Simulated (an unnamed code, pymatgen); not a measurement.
**Powder patterns of Tl2FeO4 with pymatgen**

Wanted: positions, intensities and indices of the lines of Tl2FeO4. The structure is made up (other elements in a known structure type) and was relaxed with DFT (PBEsol) in that symmetry; it need not be stable.

Library: pymatgen 2026.9.24; kinematic powder neutron diffraction, constant wavelength, bound coherent scattering lengths of natural elements, Lorentz factor 1/(sin² θ cos θ), nuclear scattering alone.

## Run 1: neutrons of λ = 2.41 Å

Contents of run.py:

```python
from pymatgen.analysis.diffraction.neutron import NDCalculator
from pymatgen.core import Lattice, Structure

s = Structure.from_spacegroup(
    "I4/mmm", Lattice.tetragonal(3.8729, 12.07509),
    ["Tl", "Fe", "O", "O"],
    [[0, 0, 0.34546],
     [0, 0, 0],
     [0.5, 0, 0],
     [0.5, 0, 0.25]], tol=1e-3)
print(s.composition.formula, "|", len(s), "sites | density %.3f g/cm^3" % s.density)
calc = NDCalculator(wavelength=2.41, debye_waller_factors={"Tl": 0.95, "Fe": 1.69, "O": 1.87})
pat = calc.get_pattern(s, two_theta_range=(10, 120))
from math import pi
print("  2theta        Q        d        I  hkl")
for tt, d, i, hkls in zip(pat.x, pat.d_hkls, pat.y, pat.hkls):
    if i >= 2:
        print(f"{tt:8.3f} {2 * pi / d:8.4f} {d:8.4f} {i:8.2f}  " + " ".join("(" + " ".join(map(str, h["hkl"])) + ")x%d" % h["multiplicity"] for h in hkls))
```

```console
$ python run.py
```

```text
Tl4 Fe2 O8 | 14 sites | density 9.693 g/cm^3
  2theta        Q        d        I  hkl
  47.052   2.0814   3.0188    15.06  (0 0 4)x2
  51.161   2.2514   2.7908   100.00  (1 0 3)x8
  72.033   3.0661   2.0492     3.53  (1 0 5)x8
  72.896   3.0978   2.0283    54.08  (1 1 4)x8
  73.561   3.1221   2.0125    12.26  (0 0 6)x2
  76.965   3.2447   1.9365    87.73  (2 0 0)x4
  95.343   3.8549   1.6299    17.28  (2 0 4)x8
  95.983   3.8744   1.6217    35.14  (1 1 6)x8
  98.471   3.9493   1.5910    76.46  (2 1 3)x16
  99.761   3.9874   1.5758     2.40  (1 0 7)x8
 105.943   4.1627   1.5094    13.28  (0 0 8)x2
 117.774   4.4642   1.4075     4.00  (2 1 5)x16
 119.436   4.5028   1.3954    31.85  (2 0 6)x8
```

Run time: 1.6 s on 4 threads of AMD EPYC 7B13 (Zen 3) (shared host), peak memory 0.17 GiB.

13 lines are printed; the strongest is 103 at 51.16° (d = 2.791 Å).

**Reading.** The cell of run 1 is tetragonal, I4/mmm. All indices obey h+k+l=2n, so the lattice is body-centred (I). The space group sets no further condition on zones or rows. Absences alone leave I4, I-4, I4/m, I422, I4mm, I-4m2, I-42m and I4/mmm; intensities must choose among them.

[Logs are printed without paths, hosts, clocks, repeated set-up lines and the standing remarks that a program may print on its own settings, such as how far it seeks lower states.]

[A formula made up here can match a known compound.]
